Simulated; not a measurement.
# What Pb2C (model cell, started as antifluorite) distorts into

Which phase does Pb2C (model cell, started as antifluorite) fall into along its unstable mode, and how much energy does it gain?

Main program and level: unnamed code; DFT PBEsol, scalar-relativistic, plane waves, PAW; PAW set soft_1.

This is a report of a sequence of runs, with most program output left out.

The structure was built from a prototype and need not be the compound's stable phase.

## Step 1: The structure

The structure is cubic, space group Fm-3m (No. 225). The conventional cell has a = 6.489 Å, b = 6.489 Å, c = 6.489 Å, α = 90.00°, β = 90.00°, γ = 90.00°. Nearest to C lie 8 Pb at 2.81 Å. Nearest to Pb lie 4 C at 2.81 Å. Farther neighbours are not listed.

## Step 2: Response at finite wavevector

The cell comes from relaxations at this level that are not shown. Stability and thermal properties need the whole zone. Linear response on a 4×4×4 q mesh gives force constants as far as a supercell of that size would.

Contents of input.yaml:

```yaml
crystal:
  lattice:
    - [0.0, 3.244667677, 3.244667677]
    - [3.244667677, 0.0, 3.244667677]
    - [3.244667677, 3.244667677, 0.0]
  atoms:
    - { symbol: C, position: [0.0, 0.0, 0.0] }
    - { symbol: Pb, position: [0.25, 0.25, 0.25] }
    - { symbol: Pb, position: [0.75, 0.75, 0.75] }
kpoints:
  mp_grid: { grid: [12, 12, 12] }
hamiltonian:
  xc: pbesol
  pseudopotentials: { kind: paw, paw: { folder: soft_1 }, xc_functional: pbe }
scf:
  occupations: { method: methfessel_paxton, width: 0.2 }
output:
  eigenvalues: true
phonons:
  method: dfpt
  qmesh: [4, 4, 4]
  temperatures: { t_max: 1000, t_step: 50 }
  qpath:
    path:
      - [[0.0, 0.0, 0.0], [0.5, 0.0, 0.5], [0.625, 0.25, 0.625]]
      - [[0.375, 0.375, 0.75], [0.0, 0.0, 0.0], [0.5, 0.5, 0.5], [0.5, 0.25, 0.75], [0.5, 0.0, 0.5]]
    npoints: 10
```

Started as:

```bash
$ dft run input.yaml --threads 4 --pin off --max-ram 10240MiB --backend cpu --events-out ev --progress --plain --runs-dir out
```

The job ended after 10 min (4 threads of Arm Neoverse V2, shared host; peak memory 5.2 GiB; 41 min of CPU time).

This step gave:

| Quantity | Value |
| --- | --- |
| volume per atom | 22.77 Å³ |
| gap on the k-mesh | 0 eV |
| sum-rule residual before enforcement | 1.23e-4 eV/Å² |
| lowest frequency on the path | -81.14 cm⁻¹ |
| point group | m-3m |
| highest frequency on the path or at a solved wavevector | 234.2 cm⁻¹ |
| highest optical mode at the zone centre (no LO-TO term) | 121.4 cm⁻¹ |
| lowest optical zone-centre mode | 100.3 cm⁻¹ |
| lowest mode on the q mesh (acoustic modes at Γ apart) | -81.14 cm⁻¹ |

Frequencies (cm⁻¹) solved at each irreducible wavevector; negative means imaginary. Frequencies by wavevector, by row:

| q in reciprocal lattice units | star | mode 1 | mode 2 | mode 3 | mode 4 | mode 5 | mode 6 | mode 7 | mode 8 | mode 9 |
| --- | --- | --- | --- | --- | --- | --- | --- | --- | --- | --- |
| 0 0 0 | 1 | 0 | 0 | 0 | 100.3 | 100.3 | 100.3 | 121.4 | 121.4 | 121.4 |
| 0 0 0.25 | 8 | 33.7 | 33.7 | 49.6 | 91.1 | 91.1 | 92.1 | 135.2 | 135.2 | 225.4 |
| 0 0 -0.5 | 4 | 64.5 | 64.5 | 70.8 | 70.8 | 71 | 84.2 | 129.7 | 129.7 | 171 |
| 0 0.25 0.25 | 6 | -20.8 | -20.8 | 67.6 | 79.2 | 99.5 | 99.5 | 129.8 | 129.8 | 225.7 |
| 0 0.25 -0.5 | 24 | 29.9 | 30.8 | 35.2 | 87.7 | 91.1 | 97.6 | 103.6 | 122.2 | 205.2 |
| 0 0.25 -0.25 | 12 | -18.1 | 63.5 | 67.5 | 68 | 78.4 | 102.8 | 139.4 | 171 | 179.7 |
| 0 -0.5 -0.5 | 3 | -24.3 | 6 | 6 | 61 | 61 | 100 | 100 | 110.4 | 231.6 |
| 0.25 -0.5 -0.25 | 6 | -81.1 | -23.2 | -8.6 | 69.1 | 69.1 | 107.8 | 112.2 | 178.2 | 178.2 |

Interpolated from a 4×4×4 q mesh. Phonon branches along the path, in cm⁻¹:

| point | branch 1 | branch 2 | branch 3 | branch 4 | branch 5 | branch 6 | branch 7 | branch 8 | branch 9 |
| --- | --- | --- | --- | --- | --- | --- | --- | --- | --- |
| Γ | 0 | 0 | 0 | 100 | 100 | 100 | 121 | 121 | 121 |
| halfway | -21 | -21 | 68 | 79 | 100 | 100 | 130 | 130 | 226 |
| X | -24 | 6 | 6 | 61 | 61 | 100 | 100 | 110 | 232 |
| halfway | -24 | 18 | 20 | 64 | 64 | 98 | 99 | 114 | 225 |
| U | -23 | 36 | 37 | 77 | 77 | 96 | 100 | 120 | 209 |
| jump to K | -23 | 36 | 37 | 77 | 77 | 96 | 100 | 120 | 209 |
| halfway | -14 | 49 | 65 | 81 | 81 | 101 | 139 | 161 | 214 |
| Γ | 0 | 0 | 0 | 100 | 100 | 100 | 121 | 121 | 121 |
| halfway | 34 | 34 | 50 | 91 | 91 | 92 | 135 | 135 | 225 |
| L | 64 | 64 | 71 | 71 | 71 | 84 | 130 | 130 | 171 |
| halfway | 32 | 34 | 58 | 72 | 82 | 99 | 108 | 163 | 168 |
| W | -81 | -23 | -9 | 69 | 69 | 108 | 112 | 178 | 178 |
| halfway | -43 | -24 | 2 | 37 | 92 | 103 | 111 | 113 | 219 |
| X | -24 | 6 | 6 | 61 | 61 | 100 | 100 | 110 | 232 |

Symmetry leaves 8 wavevectors to solve. The lowest mode among them, the acoustic zeros apart, lies at q = (0.25, -0.5, -0.25) and is imaginary, 81.1i cm⁻¹, so the energy falls along it.

## Step 3: The mode frozen in, largest atomic shift 0 Å

The mode followed lies at q = (0, -0.5, -0.5) with frequency 24.3i cm⁻¹, one of the unstable modes though not the softest. At small amplitude the distorted cell has space group no. 137 by a symmetry search on the positions. The undistorted cell that holds it gives the zero of energy on the same k mesh.

System of this step: Pb2C (model cell, started as antifluorite). Symmetry: Fm-3m, No. 225, cubic system. Conventional cell: a = 6.489 Å, b = 6.489 Å, c = 6.489 Å, α = 90.00°, β = 90.00°, γ = 90.00°. Nearest to C lie 8 Pb at 2.81 Å. Nearest to Pb lie 4 C at 2.81 Å. Farther neighbours are not listed.

input.yaml, the sections that differ from step 2:

```yaml
crystal:
  lattice:
    - [0.0, -3.244667677, -3.244667677]
    - [0.0, 3.244667677, -3.244667677]
    - [6.4893353541, 0.0, 0.0]
  atoms:
    - { symbol: C, position: [0.0, 0.0, 0.0] }
    - { symbol: C, position: [0.5, 0.5, 0.5] }
    - { symbol: Pb, position: [0.0, 0.5, 0.75] }
    - { symbol: Pb, position: [0.5, 0.0, 0.25] }
    - { symbol: Pb, position: [0.0, 0.5, 0.25] }
    - { symbol: Pb, position: [0.5, 0.0, 0.75] }
kpoints:
  mp_grid: { grid: [8, 8, 6] }
output:
  forces: true
  stress: true
  eigenvalues: true
# hamiltonian, scf: as in step 2
# phonons: removed
```

It took 4.6 s on 4 threads; peak memory 0.62 GiB.

Numbers from this step:

| Item | Value |
| --- | --- |
| pressure | 0.03959 GPa |
| energy from the undistorted cell | 0 meV/atom |

The run ends at a pressure of 0.04 GPa.

## Step 4: The mode frozen in, largest atomic shift 0.45 Å

The atoms are moved along the unstable eigenvector, the largest shift by 0.45 Å, with the cell fixed.

input.yaml, the sections that differ from step 3:

```yaml
crystal:
  lattice:
    - [0.0, -3.244667677, -3.244667677]
    - [0.0, 3.244667677, -3.244667677]
    - [6.4893353541, 0.0, 0.0]
  atoms:
    - { symbol: C, position: [0.0, 0.0, 0.0] }
    - { symbol: C, position: [0.5, 0.5, 0.5] }
    - { symbol: Pb, position: [0.0, 0.5, 0.6806554562] }
    - { symbol: Pb, position: [0.5, 0.0, 0.3193445438] }
    - { symbol: Pb, position: [0.0, 0.5, 0.1806554562] }
    - { symbol: Pb, position: [0.5, 0.0, 0.8193445438] }
# kpoints, hamiltonian, scf, output: as in step 3
```

The job ended after 5.1 s (4 threads; peak memory 0.61 GiB; 19 s of CPU time).

This step gave:

```
pressure                         : 0.05913 GPa
energy from the undistorted cell : -11.61 meV/atom
```

The energy, extrapolated to zero smearing, is -11.61 meV/atom against the undistorted cell.

The run ends at a pressure of 0.06 GPa, with forces up to 0.029 eV/Å.

## Step 5: Energy along the mode, all amplitudes (two of the runs are shown above)

An imaginary frequency means negative curvature, so the energy should fall and then rise again as anharmonic terms take over.

Numbers from this step:

* depth at the lowest point sampled: 11.61 meV/atom
* largest atomic shift at that point: 0.45 Å

The energy from the parent by largest atomic shift:

| largest atomic shift (Å) | energy from the parent (meV/atom) |
| --- | --- |
| 0.000 | 0 |
| 0.040 | -0.222 |
| 0.080 | -0.87 |
| 0.140 | -2.53 |
| 0.220 | -5.67 |
| 0.320 | -9.95 |
| 0.450 | -11.6 |
| 0.600 | -2.51 |

Displacement at unit largest shift by atom:

| atom | x (Å) | y (Å) | z (Å) | size |
| --- | --- | --- | --- | --- |
| C1 | 0.00 | 0.00 | 0.00 | 0.00 |
| C2 | 0.00 | 0.00 | 0.00 | 0.00 |
| Pb3 | -1.00 | 0.00 | 0.00 | 1.00 |
| Pb4 | 1.00 | 0.00 | 0.00 | 1.00 |
| Pb5 | -1.00 | 0.00 | 0.00 | 1.00 |
| Pb6 | 1.00 | 0.00 | 0.00 | 1.00 |

The lowest of the steps tried is at 0.45 Å, 11.6 meV/atom below the parent; the bottom of the well need not coincide with a step.

## Step 6: Relaxation from the frozen mode

Starting from the lowest point found, all atoms and the cell are let go, so that strain and other modes of the same symmetry can join in.

Changes to input.yaml since step 4:

```diff
@@ -23 +23,6 @@
   eigenvalues: true
+relax:
+  adjacent_minimum: "off"
+  f_tol: 0.002
+  max_steps: 120
+  cell: { stress_tol: 0.03 }
```

It took 2.5 min on 4 threads; peak memory 0.67 GiB.

Relaxation path (22 of 30):

| step | energy less that of the first step (eV) | largest force component (eV/Å) | pressure (GPa) | volume (Å³) |
| --- | --- | --- | --- | --- |
| 1 | 0.0000 | 0.0286 | 0.06 | 136.64 |
| 2 | -0.0234 | 0.1206 | -0.12 | 136.95 |
| 4 | -0.0635 | 0.0930 | 0.24 | 137.39 |
| 5 | -0.0815 | 0.0183 | -0.06 | 137.77 |
| 7 | -0.1098 | 0.0132 | 0.00 | 138.67 |
| 8 | -0.1485 | 0.0857 | 0.20 | 139.30 |
| 9 | -0.2202 | 0.0103 | -0.14 | 138.89 |
| 11 | -0.2469 | 0.5734 | -1.89 | 133.82 |
| 12 | -0.3358 | 0.1229 | 0.92 | 133.08 |
| 13 | -0.3291 | 0.1536 | -1.34 | 134.46 |
| 15 | -0.3430 | 0.0058 | -0.05 | 133.66 |
| 16 | -0.3430 | 0.0001 | 0.00 | 133.58 |
| 18 | -0.8395 | 0.0306 | 2.39 | 134.43 |
| 19 | -1.0392 | 0.0249 | 1.83 | 135.44 |
| 20 | -1.2592 | 0.0164 | 1.58 | 135.84 |
| 22 | -1.5465 | 0.1346 | 1.70 | 135.54 |
| 23 | -1.5945 | 0.0430 | 0.37 | 137.65 |
| 24 | -1.5961 | 0.0262 | -0.02 | 138.80 |
| 26* | -1.6477 | 0.0022 | 0.48 | 138.96 |
| 27 | -1.6592 | 0.0011 | 0.07 | 140.64 |
| 29 | -1.6598 | 0.0001 | 0.00 | 141.03 |
| 30* | -1.6608 | 0.0000 | 0.00 | 141.03 |

Relaxation steps marked * repeat the geometry before them on a plane-wave basis chosen anew for their cell, so energy and pressure can jump there. Other such steps can lie between the rows shown. Relaxation steps 11, 13 were tried and not accepted.

The run keeps the 16 symmetry operations that it works with, so distortions that break them were not tested.

| cell as run | before | after | change |
| --- | --- | --- | --- |
| a (Å) | 4.589 | 3.650 | -20.5 % |
| b (Å) | 4.589 | 3.650 | -20.5 % |
| c (Å) | 6.489 | 10.588 | +63.2 % |
| volume (Å³/atom) | 22.77 | 23.51 | +3.2 % |

The atoms that moved most (Å, as changes of fractional coordinates times the final cell):

| atom | dx | dy | dz | length |
| --- | --- | --- | --- | --- |
| Pb3 | -0.525 | 0.000 | 0.000 | 0.525 |
| Pb6 | 0.525 | 0.000 | 0.000 | 0.525 |
| Pb5 | -0.525 | 0.000 | 0.000 | 0.525 |
| Pb4 | 0.525 | 0.000 | 0.000 | 0.525 |

Final coordinates:

```xyz
6
Lattice="0.0000 -2.5806 -2.5806 0.0000 2.5806 -2.5806 10.5885 0.0000 0.0000" Properties=species:S:1:pos:R:3 pbc="T T T"
C     0.0000    0.0000    0.0000
C     5.2942    0.0000   -2.5806
Pb    6.6820    1.2903   -1.2903
Pb    3.9065   -1.2903   -1.2903
Pb    1.3877    1.2903   -1.2903
Pb    9.2008   -1.2903   -1.2903
```

This step gave:

- pressure: -0.001785 GPa
- volume per atom: 23.51 Å³

The distorted start has space group P4_2/nmc; the relaxation ends in P4_2/nmc.

## Step 7: The new phase in its own primitive cell

The relaxed structure is symmetrised, reduced to its primitive cell and relaxed tightly, as its phonons need.

input.yaml, the sections that differ from step 6:

```yaml
crystal:
  lattice:
    - [3.6495883316, 0.0, 0.0]
    - [0.0, 3.6495883316, 0.0]
    - [0.0, 0.0, 10.5884980789]
  atoms:
    - { symbol: C, position: [0.0, 0.0, 0.0] }
    - { symbol: C, position: [0.5, 0.5, 0.5] }
    - { symbol: Pb, position: [0.0, 0.5, 0.6310574103] }
    - { symbol: Pb, position: [0.5, 0.0, 0.3689425897] }
    - { symbol: Pb, position: [0.0, 0.5, 0.1310574103] }
    - { symbol: Pb, position: [0.5, 0.0, 0.8689425897] }
kpoints:
  mp_grid: { grid: [10, 10, 4] }
relax:
  adjacent_minimum: "off"
  f_tol: 0.001
  max_steps: 60
  cell: { stress_tol: 0.01 }
# hamiltonian, scf, output: as in step 6
```

The job ended after 34 s (4 threads; peak memory 0.68 GiB; 2.2 min of CPU time).

Relaxation path:

| step | energy less that of the first step (eV) | largest force component (eV/Å) | pressure (GPa) | volume (Å³) |
| --- | --- | --- | --- | --- |
| 1 | 0.0000 | 0.0387 | -0.03 | 141.03 |
| 2 | 0.0011 | 0.0833 | -0.07 | 141.89 |
| 3 | -0.0015 | 0.0050 | 0.01 | 141.03 |
| 4 | -0.0019 | 0.0080 | 0.02 | 140.82 |
| 5 | -0.0018 | 0.0004 | 0.00 | 140.99 |
| 6* | -0.0018 | 0.0004 | 0.00 | 140.99 |

Relaxation steps marked * repeat the geometry before them on a plane-wave basis chosen anew for their cell, so energy and pressure can jump there. Relaxation step 2 was tried and not accepted.

Forces are held to the 16 operations that the run works with; a distortion that breaks them can't arise in this run.

| conventional cell, symmetrised | before | after | change |
| --- | --- | --- | --- |
| a (Å) | 3.650 | 3.661 | +0.3 % |
| b (Å) | 3.650 | 3.661 | +0.3 % |
| c (Å) | 10.588 | 10.519 | -0.7 % |
| volume (Å³/atom) | 23.51 | 23.50 | -0.0 % |

The relaxed structure:

```cif
data_structure
_symmetry_space_group_name_H-M 'P 1'
_symmetry_Int_Tables_number 1
_cell_length_a 3.6611
_cell_length_b 3.6611
_cell_length_c 10.5186
_cell_angle_alpha 90.000
_cell_angle_beta 90.000
_cell_angle_gamma 90.000
_cell_volume 140.99
loop_
_atom_site_label
_atom_site_type_symbol
_atom_site_fract_x
_atom_site_fract_y
_atom_site_fract_z
_atom_site_occupancy
C1 C 0.00000 0.00000 0.00000 1
C2 C 0.50000 0.50000 0.50000 1
Pb3 Pb 0.00000 0.50000 0.63110 1
Pb4 Pb 0.50000 0.00000 0.36890 1
Pb5 Pb 0.00000 0.50000 0.13110 1
Pb6 Pb 0.50000 0.00000 0.86890 1
```

Numbers from this step:

```yaml
pressure: -0.001482 GPa
volume_per_atom: 23.50 Å³
```

The largest force component left is 0.40 meV/Å and the pressure is -0.001 GPa, within the tolerances set. The cell now holds 23.50 Å³/atom.

## Step 8: Modes of the new phase, k-mesh 10×10×4

A relaxed structure may still be a saddle point, so its zone-centre modes are computed. No field response is asked, since the mesh shows no gap.

input.yaml, the sections that differ from step 7:

```yaml
crystal:
  lattice:
    - [3.6611191444, 0.0, 0.0]
    - [0.0, 3.6611191444, 0.0]
    - [0.0, 0.0, 10.5185825886]
  atoms:
    - { symbol: C, position: [0.0, 0.0, 0.0] }
    - { symbol: C, position: [0.5, 0.5, 0.5] }
    - { symbol: Pb, position: [0.0, 0.5, 0.6310960206] }
    - { symbol: Pb, position: [0.5, 0.0, 0.3689039794] }
    - { symbol: Pb, position: [0.0, 0.5, 0.1310960206] }
    - { symbol: Pb, position: [0.5, 0.0, 0.8689039794] }
output:
  eigenvalues: true
phonons:
  method: dfpt
# kpoints, hamiltonian, scf: as in step 7
# relax: removed
```

Run time: 1.8 min. Hardware: 4 threads; peak memory 2.1 GiB; 6.7 min of CPU time.

This step gave:

```yaml
sum_rule_residual_before_enforcement: 1.57e-5 eV/Å²
point_group: 4/mmm
highest_optical_mode_at_the_zone_centre_no_lo_to_term: 481.9 cm⁻¹
lowest_optical_zone_centre_mode: 27.74 cm⁻¹
```

Patterns of degenerate modes are one choice out of their space. The modes at Γ (shares of kinetic energy by element, %):

| mode | frequency (cm⁻¹) | symmetry | C % | Pb % |
| --- | --- | --- | --- | --- |
| 1 | 0.0 | acoustic | 3 | 97 |
| 2 | 0.0 | acoustic | 3 | 97 |
| 3 | 0.0 | acoustic | 3 | 97 |
| 4 | 27.7 | Eg | 4 | 96 |
| 5 | 27.7 | Eg | 4 | 96 |
| 6 | 31.7 | Eu | 2 | 98 |
| 7 | 31.7 | Eu | 2 | 98 |
| 8 | 50.2 | B1g | 3 | 97 |
| 9 | 54.8 | Eg | 1 | 99 |
| 10 | 54.8 | Eg | 1 | 99 |
| 11 | 112.5 | B2u | 0 | 100 |
| 12 | 118.7 | A1g | 0 | 100 |
| 13 | 420.3 | Eu | 95 | 5 |
| 14 | 420.3 | Eu | 95 | 5 |
| 15 | 424.1 | Eg | 95 | 5 |
| 16 | 424.1 | Eg | 95 | 5 |
| 17 | 440.1 | A2u | 97 | 3 |
| 18 | 481.9 | B1g | 97 | 3 |

Displacements in mode 4 (27.7 cm⁻¹), the largest set to 1:
```
C1  -0.99 -0.21  0.00
C2   0.99  0.21  0.00
Pb3  1.00  0.11  0.00
Pb4  0.53  0.21  0.00
Pb5 -0.53 -0.21  0.00
Pb6 -1.00 -0.11  0.00
```

Displacements in mode 18 (481.9 cm⁻¹), the largest set to 1:
```
C1   0.00  0.00 -1.00
C2   0.00  0.00  1.00
Pb3  0.00  0.00 -0.03
Pb4  0.00  0.00 -0.03
Pb5  0.00  0.00  0.03
Pb6  0.00  0.00  0.03
```

Before it was imposed, the acoustic sum rule was missed by 1.6e-5 eV/Å². Small misses are needed for a sound result but don't prove that mesh and cutoff are converged. The lowest optical mode is real, 27.7 cm⁻¹.

## Step 9: The phases reached

The phases reached along the modes that were followed are set side by side.

Energies are those of the first relaxation, on the mesh of the frozen mode; space group, volume and gap are those of the last relaxation. Phases, by row:

| mode frozen in | space group | energy from parent (meV/atom) | volume (Å³/atom) | gap on mesh (eV) | lowest zone-centre optical mode (cm⁻¹) | largest shift (Å) |
| --- | --- | --- | --- | --- | --- | --- |
| parent | Fm-3m | 0 | 22.77 | 0 | – | – |
| q = (0.25, -0.5, -0.25), 81i cm⁻¹ | I4_1/amd | -2.73 | 22.9 | 0 | – | 0.337 |
| q = (0, -0.5, -0.5), 24i cm⁻¹ | P4_2/nmc | -288.2 | 23.5 | 0 | 27.7 | 1.259 |

## Step 10: Summary of results

```json
{
  "unstable mode of the parent": "q = (0, -0.5, -0.5), 24i cm⁻¹",
  "depth at the lowest point sampled": "11.6 meV/atom",
  "largest atomic shift at that point": "0.45 Å",
  "space group reached (within 0.01 Å)": "P4_2/nmc",
  "energy gained over the parent (first relaxation, on the mesh of the frozen mode)": "288 meV/atom",
  "volume per atom, phase reached": "23.5 Å³",
  "lowest optical zone-centre mode, phase reached": "27.7 cm⁻¹",
  "highest optical mode at the zone centre (no LO-TO term), phase reached": "482 cm⁻¹"
}
```

What this shows: Along this mode the structure falls into P4_2/nmc, 288 meV/atom below the parent. At the parent's cell the well is 11.61 meV/atom deep on the steps tried, with its lowest point at a shift of 0.45 Å. Relaxing atoms and cell changes the gain by +276.60 meV/atom against the lowest step (energies at zero smearing). Most of the total comes from this relaxation. The new phase has no imaginary mode at the zone centre of its cell; other wavevectors were not checked. Of the 2 patterns followed to their end from this parent, this one reaches the lowest energy. Each path keeps the symmetry of its pattern, so a lower phase may lie along a pattern not tried. With no gap, or one that is small against the smearing, the frequencies hang on the k mesh and the smearing, most of all near Kohn anomalies. Spin-orbit coupling is left out, which can matter for the heavy elements here. The PAW files were made for PBE and serve the other functionals too. A phonon run warned that its eigensolver left some bands unconverged in a pass. The starting cell was built on a prototype and not taken from a measurement, so the phase need not exist.

[Logs are printed without paths, hosts, clocks, repeated set-up lines and the standing remarks that a program may print on its own settings, such as how far it seeks lower states.]

[Hosts, paths, dates, database ids (printed as entryN), source tags and the programs' standing remarks are cut or masked in the printed files.]
